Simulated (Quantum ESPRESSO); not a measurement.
# 1T-ZrSSe, 1 layer: a series in biaxial strain, part 7 of 8

Wanted: a table for 1T-ZrSSe, 1 layer against biaxial strain, and what can be fitted to it.

Quantum ESPRESSO 7.5; plane-wave DFT, PBE, GBRV ultrasoft pseudopotentials.

So far. Step 8 (Band structure, -4 %): Along this path the valence top lies at Γ and the conduction bottom at M. Step 9 (Relaxation with pw.x, -3 %): The relaxation lowers the energy by 10 meV an atom.

### 12. Relaxing the ions, 3 %

Level of this step: plane-wave DFT, PBE, GBRV ultrasoft pseudopotentials (Quantum ESPRESSO 7.5).

m7.relax.in

```
&control
  prefix = 'm7.relax'
  outdir = './out'
  pseudo_dir = './pseudo'
  nstep = 40
  forc_conv_thr = 0.0003
  calculation = 'relax'
  tstress = .true.
/
&system
  ibrav = 0
  nat = 3
  ntyp = 3
  ecutwfc = 50
  ecutrho = 250
  occupations = 'smearing'
  smearing = 'fd'
  degauss = 0.002
/
&electrons
  conv_thr = 1e-09
  mixing_beta = 0.4
  electron_maxstep = 120
  mixing_mode = 'plain'
/
&ions
/
ATOMIC_SPECIES
  Se  78.9710  se_pbe_v1.uspp.F.UPF
  Zr  91.2240  zr_pbe_v1.uspp.F.UPF
  S   32.0600  s_pbe_v1.4.uspp.F.UPF
CELL_PARAMETERS angstrom
  3.85226786876000 0.00000000000000 0.00000000000000
  -1.92613393438000 3.33616183725000 0.00000000000000
  0.00000000000000 0.00000000000000 18.30225778000000
ATOMIC_POSITIONS crystal
  Se  0.666666666700 0.333333333300 0.417251710600
  Zr  0.000000000000 0.000000000000 0.506841822500
  S   0.333333333300 0.666666666700 0.582657100300
K_POINTS automatic
  12 12 1 0 0 0
```

Launch:

```
> OMP_NUM_THREADS=1 mpirun -n 4 pw.x -nk 4 -in m7.relax.in > m7.relax.out
```

Output:

```text
[banner, memory and clock lines left out]
Program PWSCF v.7.5 starts
[...]
Message from routine setup:
[...]
number of electrons       =        24.00
     number of Kohn-Sham states=           16
     kinetic-energy cutoff     =      50.0000  Ry
     charge density cutoff     =     250.0000  Ry
[...]
number of k points=    19  Fermi-Dirac smearing, width (Ry)=  0.0020
[...]
Dense  grid:   106039 G-vectors     FFT dimensions: (  40,  40, 180)
[...]
negative rho (up, down):  6.207E-02 0.000E+00
     Starting wfcs are   21 randomized atomic wfcs
[...]
negative rho (up, down):  6.314E-02 0.000E+00
[...]
estimated scf accuracy    <       0.20948128 Ry
[...]
negative rho (up, down):  6.359E-02 0.000E+00
[...]
estimated scf accuracy    <       0.07278866 Ry
[...]
negative rho (up, down):  6.419E-02 0.000E+00
[...]
estimated scf accuracy    <       0.00978802 Ry
[...]
negative rho (up, down):  6.439E-02 0.000E+00
[...]
estimated scf accuracy    <       0.00446323 Ry
[...]
negative rho (up, down):  6.478E-02 0.000E+00
[...]
estimated scf accuracy    <       0.00106113 Ry
[...]
negative rho (up, down):  6.479E-02 0.000E+00
[...]
estimated scf accuracy    <       0.00010048 Ry
[...]
negative rho (up, down):  6.477E-02 0.000E+00
[...]
estimated scf accuracy    <       0.00000525 Ry
[...]
negative rho (up, down):  6.476E-02 0.000E+00
[...]
estimated scf accuracy    <       0.00000616 Ry
[...]
negative rho (up, down):  6.476E-02 0.000E+00
[...]
estimated scf accuracy    <       0.00000007 Ry
[...]
negative rho (up, down):  6.476E-02 0.000E+00
[...]
estimated scf accuracy    <       0.00000005 Ry
[...]
negative rho (up, down):  6.476E-02 0.000E+00
[...]
estimated scf accuracy    <          4.1E-09 Ry
[...]
negative rho (up, down):  6.476E-02 0.000E+00
[...]
the Fermi energy is    -1.5121 ev
!    total energy              =    -167.16992543 Ry
     estimated scf accuracy    <          5.5E-10 Ry
     smearing contrib. (-TS)   =      -0.00000000 Ry
     internal energy E=F+TS    =    -167.16992543 Ry
[...]
one-electron contribution =    -568.58273959 Ry
     hartree contribution      =     284.46624506 Ry
     xc contribution           =     -55.80299935 Ry
     ewald contribution        =     172.74956844 Ry
     convergence has been achieved in  12 iterations
     negative rho (up, down):  6.476E-02 0.000E+00
[...]
Total force =     0.026433     Total SCF correction =     0.000065
[...]
negative rho (up, down):  6.476E-02 0.000E+00
[...]
negative rho (up, down):  6.482E-02 0.000E+00
[...]
negative rho (up, down):  6.482E-02 0.000E+00
[...]
estimated scf accuracy    <       0.00005092 Ry
[...]
negative rho (up, down):  6.482E-02 0.000E+00
[...]
estimated scf accuracy    <       0.00002913 Ry
[...]
negative rho (up, down):  6.483E-02 0.000E+00
[...]
estimated scf accuracy    <       0.00000098 Ry
[...]
negative rho (up, down):  6.483E-02 0.000E+00
[...]
estimated scf accuracy    <       0.00000093 Ry
[...]
negative rho (up, down):  6.483E-02 0.000E+00
[...]
estimated scf accuracy    <       0.00000025 Ry
[...]
negative rho (up, down):  6.483E-02 0.000E+00
[...]
estimated scf accuracy    <       0.00000008 Ry
[...]
negative rho (up, down):  6.483E-02 0.000E+00
[...]
estimated scf accuracy    <          4.7E-09 Ry
[...]
negative rho (up, down):  6.483E-02 0.000E+00
[...]
estimated scf accuracy    <          1.5E-09 Ry
[...]
negative rho (up, down):  6.483E-02 0.000E+00
[...]
the Fermi energy is    -1.5048 ev
!    total energy              =    -167.17056032 Ry
     estimated scf accuracy    <          3.7E-11 Ry
     smearing contrib. (-TS)   =      -0.00000000 Ry
     internal energy E=F+TS    =    -167.17056031 Ry
[...]
one-electron contribution =    -570.06759193 Ry
     hartree contribution      =     285.21346019 Ry
     xc contribution           =     -55.81294416 Ry
     ewald contribution        =     173.49651559 Ry
     convergence has been achieved in   9 iterations
     negative rho (up, down):  6.483E-02 0.000E+00
[...]
Total force =     0.021595     Total SCF correction =     0.000014
[...]
negative rho (up, down):  6.483E-02 0.000E+00
[...]
WARNING: bfgs curvature condition failed, Theta= 0.979
[...]
negative rho (up, down):  6.488E-02 0.000E+00
[...]
negative rho (up, down):  6.488E-02 0.000E+00
[...]
estimated scf accuracy    <       0.00006033 Ry
[...]
negative rho (up, down):  6.488E-02 0.000E+00
[...]
estimated scf accuracy    <       0.00003295 Ry
[...]
negative rho (up, down):  6.488E-02 0.000E+00
[...]
estimated scf accuracy    <       0.00000112 Ry
[...]
negative rho (up, down):  6.489E-02 0.000E+00
[...]
estimated scf accuracy    <       0.00000098 Ry
[...]
negative rho (up, down):  6.489E-02 0.000E+00
[...]
estimated scf accuracy    <       0.00000018 Ry
[...]
negative rho (up, down):  6.489E-02 0.000E+00
[...]
estimated scf accuracy    <       0.00000010 Ry
[...]
negative rho (up, down):  6.489E-02 0.000E+00
[...]
estimated scf accuracy    <          3.2E-09 Ry
[...]
negative rho (up, down):  6.489E-02 0.000E+00
[...]
estimated scf accuracy    <          1.8E-09 Ry
[...]
negative rho (up, down):  6.489E-02 0.000E+00
[...]
the Fermi energy is    -1.4955 ev
!    total energy              =    -167.17111303 Ry
     estimated scf accuracy    <          2.3E-11 Ry
     smearing contrib. (-TS)   =      -0.00000000 Ry
     internal energy E=F+TS    =    -167.17111303 Ry
[...]
one-electron contribution =    -571.71081501 Ry
     hartree contribution      =     286.04037051 Ry
     xc contribution           =     -55.82401522 Ry
     ewald contribution        =     174.32334669 Ry
     convergence has been achieved in   9 iterations
     negative rho (up, down):  6.489E-02 0.000E+00
[...]
Total force =     0.016201     Total SCF correction =     0.000011
[...]
negative rho (up, down):  6.489E-02 0.000E+00
[...]
negative rho (up, down):  6.495E-02 0.000E+00
[...]
negative rho (up, down):  6.494E-02 0.000E+00
[...]
estimated scf accuracy    <       0.00013855 Ry
[...]
negative rho (up, down):  6.495E-02 0.000E+00
[...]
estimated scf accuracy    <       0.00007678 Ry
[...]
negative rho (up, down):  6.495E-02 0.000E+00
[...]
estimated scf accuracy    <       0.00000262 Ry
[...]
negative rho (up, down):  6.495E-02 0.000E+00
[...]
estimated scf accuracy    <       0.00000244 Ry
[...]
negative rho (up, down):  6.496E-02 0.000E+00
[...]
estimated scf accuracy    <       0.00000047 Ry
[...]
negative rho (up, down):  6.496E-02 0.000E+00
[...]
estimated scf accuracy    <       0.00000017 Ry
[...]
negative rho (up, down):  6.496E-02 0.000E+00
[...]
estimated scf accuracy    <       0.00000001 Ry
[...]
negative rho (up, down):  6.496E-02 0.000E+00
[...]
estimated scf accuracy    <          7.7E-10 Ry
[...]
negative rho (up, down):  6.496E-02 0.000E+00
[...]
the Fermi energy is    -1.4817 ev
!    total energy              =    -167.17164629 Ry
     estimated scf accuracy    <          4.6E-11 Ry
     smearing contrib. (-TS)   =      -0.00000000 Ry
     internal energy E=F+TS    =    -167.17164629 Ry
[...]
one-electron contribution =    -574.18666134 Ry
     hartree contribution      =     287.28646087 Ry
     xc contribution           =     -55.84082749 Ry
     ewald contribution        =     175.56938167 Ry
     convergence has been achieved in   9 iterations
     negative rho (up, down):  6.496E-02 0.000E+00
[...]
Total force =     0.007989     Total SCF correction =     0.000021
[...]
negative rho (up, down):  6.496E-02 0.000E+00
[...]
negative rho (up, down):  6.500E-02 0.000E+00
[...]
negative rho (up, down):  6.499E-02 0.000E+00
[...]
estimated scf accuracy    <       0.00012938 Ry
[...]
negative rho (up, down):  6.500E-02 0.000E+00
[...]
estimated scf accuracy    <       0.00006797 Ry
[...]
negative rho (up, down):  6.500E-02 0.000E+00
[...]
estimated scf accuracy    <       0.00000245 Ry
[...]
negative rho (up, down):  6.500E-02 0.000E+00
[...]
estimated scf accuracy    <       0.00000239 Ry
[...]
negative rho (up, down):  6.501E-02 0.000E+00
[...]
estimated scf accuracy    <       0.00000064 Ry
[...]
negative rho (up, down):  6.501E-02 0.000E+00
[...]
estimated scf accuracy    <       0.00000014 Ry
[...]
negative rho (up, down):  6.501E-02 0.000E+00
[...]
estimated scf accuracy    <          5.0E-09 Ry
[...]
negative rho (up, down):  6.501E-02 0.000E+00
[...]
estimated scf accuracy    <          1.3E-09 Ry
[...]
negative rho (up, down):  6.501E-02 0.000E+00
[...]
the Fermi energy is    -1.4658 ev
!    total energy              =    -167.17181567 Ry
     estimated scf accuracy    <          4.0E-11 Ry
     smearing contrib. (-TS)   =      -0.00000000 Ry
     internal energy E=F+TS    =    -167.17181567 Ry
[...]
one-electron contribution =    -576.59271642 Ry
     hartree contribution      =     288.49769959 Ry
     xc contribution           =     -55.85731981 Ry
     ewald contribution        =     176.78052098 Ry
     convergence has been achieved in   9 iterations
     negative rho (up, down):  6.501E-02 0.000E+00
[...]
Total force =     0.000268     Total SCF correction =     0.000016
[...]
negative rho (up, down):  6.501E-02 0.000E+00
[...]
negative rho (up, down):  6.500E-02 0.000E+00
[...]
negative rho (up, down):  6.500E-02 0.000E+00
[...]
estimated scf accuracy    <       0.00000004 Ry
[...]
negative rho (up, down):  6.500E-02 0.000E+00
[...]
estimated scf accuracy    <       0.00000004 Ry
[...]
negative rho (up, down):  6.500E-02 0.000E+00
[...]
estimated scf accuracy    <          1.9E-09 Ry
[...]
negative rho (up, down):  6.500E-02 0.000E+00
[...]
estimated scf accuracy    <          4.1E-10 Ry
[...]
negative rho (up, down):  6.500E-02 0.000E+00
[...]
estimated scf accuracy    <          8.5E-11 Ry
[...]
negative rho (up, down):  6.500E-02 0.000E+00
[...]
the Fermi energy is    -1.4665 ev
!    total energy              =    -167.17181574 Ry
     estimated scf accuracy    <          8.5E-12 Ry
     smearing contrib. (-TS)   =      -0.00000000 Ry
     internal energy E=F+TS    =    -167.17181574 Ry
[...]
one-electron contribution =    -576.56437374 Ry
     hartree contribution      =     288.48341864 Ry
     xc contribution           =     -55.85712619 Ry
     ewald contribution        =     176.76626556 Ry
     convergence has been achieved in   6 iterations
     negative rho (up, down):  6.500E-02 0.000E+00
[...]
Total force =     0.000153     Total SCF correction =     0.000010
[...]
negative rho (up, down):  6.500E-02 0.000E+00
[...]
```

Run time: 2.3 min. Hardware: 4 MPI ranks of Arm Neoverse V1, shared host; peak memory 0.74 GiB; 9.4 min of CPU time.

Relaxation path:

| step | energy less that of the first step (eV) | largest force (eV/Å) |
| --- | --- | --- |
| 1 | 0.0000 | 0.5013 |
| 2 | -0.0086 | 0.4072 |
| 3 | -0.0162 | 0.3036 |
| 4 | -0.0234 | 0.1475 |
| 5 | -0.0257 | 0.0053 |
| 6 | -0.0257 | 0.0032 |

The atoms that moved most (Å):

| atom | dx | dy | dz | length |
| --- | --- | --- | --- | --- |
| S3 | 0.000 | 0.000 | -0.055 | 0.055 |
| Se1 | 0.000 | 0.000 | 0.051 | 0.051 |

Final coordinates:

```
Se Zr S
1.0
     3.85227    0.00000    0.00000
    -1.92613    3.33616    0.00000
     0.00000    0.00000   18.30226
Se Zr S
1 1 1
Direct
  0.66667 0.33333 0.42005
  0.00000 0.00000 0.50704
  0.33333 0.66667 0.57966
```

The relaxation lowers the energy by 9 meV an atom.

Read from the output:

* free energy: -2274.4884 eV
* Fermi energy: -1.466 eV

### 13. Self-consistent run, 3 %

m7.scf.in

```
&control
  prefix = 'm7.scf'
  outdir = './out'
  pseudo_dir = './pseudo'
  calculation = 'scf'
  tprnfor = .true.
  tefield = .true.
  dipfield = .true.
/
&system
  ibrav = 0
  nat = 3
  ntyp = 3
  ecutwfc = 40
  ecutrho = 200
  occupations = 'smearing'
  smearing = 'fd'
  degauss = 0.002
  edir = 3
  emaxpos = 0.97
  eopreg = 0.04
  eamp = 0.0
  nbnd = 16
/
&electrons
  conv_thr = 1e-09
  mixing_beta = 0.4
  electron_maxstep = 120
  mixing_mode = 'plain'
/
ATOMIC_SPECIES
  Se  78.9710  se_pbe_v1.uspp.F.UPF
  Zr  91.2240  zr_pbe_v1.uspp.F.UPF
  S   32.0600  s_pbe_v1.4.uspp.F.UPF
CELL_PARAMETERS angstrom
  3.85226786876000 0.00000000000000 0.00000000000000
  -1.92613393438000 3.33616183725000 0.00000000000000
  0.00000000000000 0.00000000000000 18.30225778000000
ATOMIC_POSITIONS crystal
  Se  0.666666666700 0.333333333300 0.420049243800
  Zr  0.000000000000 0.000000000000 0.507043763200
  S   0.333333333300 0.666666666700 0.579657626500
K_POINTS automatic
  12 12 1 0 0 0
```

Launch:

```
> OMP_NUM_THREADS=1 mpirun -n 4 pw.x -nk 4 -in m7.scf.in > m7.scf.out
```

Output:

```text
[banner, memory and clock lines left out]
Program PWSCF v.7.5 starts
[...]
number of electrons       =        24.00
     number of Kohn-Sham states=           16
     kinetic-energy cutoff     =      40.0000  Ry
     charge density cutoff     =     200.0000  Ry
[...]
number of k points=    74  Fermi-Dirac smearing, width (Ry)=  0.0020
[...]
Dense  grid:    75995 G-vectors     FFT dimensions: (  36,  36, 160)
[...]
negative rho (up, down):  5.997E-02 0.000E+00
[...]
Starting wfcs are   21 randomized atomic wfcs
[...]
negative rho (up, down):  6.103E-02 0.000E+00
[...]
estimated scf accuracy    <       0.20154533 Ry
[...]
negative rho (up, down):  6.154E-02 0.000E+00
[...]
estimated scf accuracy    <       0.05455599 Ry
[...]
negative rho (up, down):  6.201E-02 0.000E+00
[...]
estimated scf accuracy    <       0.01471923 Ry
[...]
negative rho (up, down):  6.223E-02 0.000E+00
[...]
estimated scf accuracy    <       0.01363334 Ry
[...]
negative rho (up, down):  6.267E-02 0.000E+00
[...]
estimated scf accuracy    <       0.00103693 Ry
[...]
negative rho (up, down):  6.269E-02 0.000E+00
[...]
estimated scf accuracy    <       0.00022885 Ry
[...]
negative rho (up, down):  6.268E-02 0.000E+00
[...]
estimated scf accuracy    <       0.00001594 Ry
[...]
negative rho (up, down):  6.268E-02 0.000E+00
[...]
estimated scf accuracy    <       0.00001292 Ry
[...]
negative rho (up, down):  6.267E-02 0.000E+00
[...]
estimated scf accuracy    <       0.00000162 Ry
[...]
negative rho (up, down):  6.267E-02 0.000E+00
[...]
estimated scf accuracy    <       0.00000001 Ry
[...]
negative rho (up, down):  6.267E-02 0.000E+00
[...]
estimated scf accuracy    <       0.00000002 Ry
[...]
negative rho (up, down):  6.267E-02 0.000E+00
[...]
Total length         33.2028 bohr
[...]
estimated scf accuracy    <       0.00000001 Ry
[...]
negative rho (up, down):  6.267E-02 0.000E+00
[...]
Computed dipole along edir(3) :
        Dipole                0.0154 Ry au,          0.0390 Debye
        Dipole field          0.0001 Ry au,
        Potential amp.       -0.0081 Ry
        Total length         33.2028 bohr
[...]
the Fermi energy is    -1.4671 ev
!    total energy              =    -167.17170813 Ry
     estimated scf accuracy    <          3.4E-10 Ry
     smearing contrib. (-TS)   =      -0.00000000 Ry
     internal energy E=F+TS    =    -167.17170813 Ry
[...]
one-electron contribution =    -576.56541634 Ry
     hartree contribution      =     288.48473621 Ry
     xc contribution           =     -55.85729540 Ry
     ewald contribution        =     176.76626555 Ry
     electric field correction =       0.00000187 Ry
     convergence has been achieved in  13 iterations
     negative rho (up, down):  6.267E-02 0.000E+00
[...]
Total force =     0.000256     Total SCF correction =     0.000081
[...]
```

The job ended after 63 s (4 MPI ranks; peak memory 0.62 GiB).

Read from the output:

* free energy: -2274.4870 eV
* Fermi energy: -1.467 eV
* dipole along the normal: 0.008120 e·Å
* valence top, on the run's zero: -1.991 eV
* conduction bottom, on the run's zero: -0.9278 eV
* gap by band count: 1.063 eV

### 14. Ground state, 3 %

Level of this step: plane-wave DFT, PBE, PseudoDojo fully relativistic norm-conserving pseudopotentials (Quantum ESPRESSO 7.5).

m7.soc.in

```
&control
  prefix = 'm7.soc'
  outdir = './out'
  pseudo_dir = './pseudo'
  calculation = 'scf'
  tprnfor = .true.
/
&system
  ibrav = 0
  nat = 3
  ntyp = 3
  ecutwfc = 78
  ecutrho = 312
  occupations = 'smearing'
  smearing = 'fd'
  degauss = 0.002
  noncolin = .true.
  lspinorb = .true.
  nbnd = 40
/
&electrons
  conv_thr = 1e-07
  mixing_beta = 0.4
  electron_maxstep = 120
  mixing_mode = 'plain'
/
ATOMIC_SPECIES
  Se  78.9710  Se.dojo-fr-pbe-0.4-standard.upf
  Zr  91.2240  Zr.dojo-fr-pbe-0.4-standard.upf
  S   32.0600  S.dojo-fr-pbe-0.4-standard.upf
CELL_PARAMETERS angstrom
  3.85226786876000 0.00000000000000 0.00000000000000
  -1.92613393438000 3.33616183725000 0.00000000000000
  0.00000000000000 0.00000000000000 18.30225778000000
ATOMIC_POSITIONS crystal
  Se  0.666666666700 0.333333333300 0.420049243800
  Zr  0.000000000000 0.000000000000 0.507043763200
  S   0.333333333300 0.666666666700 0.579657626500
K_POINTS automatic
  6 6 1 0 0 0
```

Launch:

```
> OMP_NUM_THREADS=1 mpirun -n 4 pw.x -nk 2 -in m7.soc.in > m7.soc.out
```

Output:

```text
[banner, memory and clock lines left out]
Program PWSCF v.7.5 starts
[...]
Message from routine setup:
[...]
number of electrons       =        34.00
     number of Kohn-Sham states=           40
     kinetic-energy cutoff     =      78.0000  Ry
     charge density cutoff     =     312.0000  Ry
[...]
number of k points=     7  Fermi-Dirac smearing, width (Ry)=  0.0020
[...]
Dense  grid:   147777 G-vectors     FFT dimensions: (  45,  45, 200)
[...]
negative rho (up, down):  1.552E-05 0.000E+00
     Starting wfcs are   46 randomized atomic wfcs
[...]
negative rho (up, down):  1.785E-06 0.000E+00
[...]
estimated scf accuracy    <       0.20504922 Ry
[...]
negative rho (up, down):  6.749E-07 0.000E+00
[...]
estimated scf accuracy    <       0.05455775 Ry
[...]
negative rho (up, down):  2.284E-07 0.000E+00
[...]
estimated scf accuracy    <       0.00750396 Ry
[...]
negative rho (up, down):  1.060E-07 0.000E+00
[...]
estimated scf accuracy    <       0.00332441 Ry
[...]
estimated scf accuracy    <       0.00105737 Ry
[...]
estimated scf accuracy    <       0.00013544 Ry
[...]
estimated scf accuracy    <       0.00000541 Ry
[...]
estimated scf accuracy    <       0.00000195 Ry
[...]
estimated scf accuracy    <       0.00000021 Ry
[...]
the Fermi energy is    -1.1194 ev
!    total energy              =    -366.05820606 Ry
     estimated scf accuracy    <       0.00000001 Ry
     smearing contrib. (-TS)   =      -0.00000000 Ry
     internal energy E=F+TS    =    -366.05820606 Ry
[...]
one-electron contribution =   -1248.29329746 Ry
     hartree contribution      =     620.91861425 Ry
     xc contribution           =     -74.72363871 Ry
     ewald contribution        =     336.04011586 Ry
     convergence has been achieved in  10 iterations
[...]
Total force =     0.000909     Total SCF correction =     0.000245
[...]
```

It took 75 s on 4 MPI ranks; peak memory 1.1 GiB; 5 min of CPU time.

Numbers from this step:

| Item | Value |
| --- | --- |
| free energy | -4980.4756 eV |
| Fermi energy | -1.119 eV |
| valence top, on the run's zero | -1.574 eV |
| conduction bottom, on the run's zero | -0.6343 eV |
| gap by band count | 0.9394 eV |

[end of part 7 of 8]

[Logs are printed without paths, hosts, clocks, repeated set-up lines and the standing remarks that a program may print on its own settings, such as how far it seeks lower states.]

[Hosts, paths, dates, database ids (printed as entryN), source tags and the programs' standing remarks are cut or masked in the printed files.]

[Maps of the electrostatic potential energy from the unnamed code leave out the sawtooth potential of an applied field or a dipole correction, so their vacuum need not be flat; planar profiles and work functions include it.]
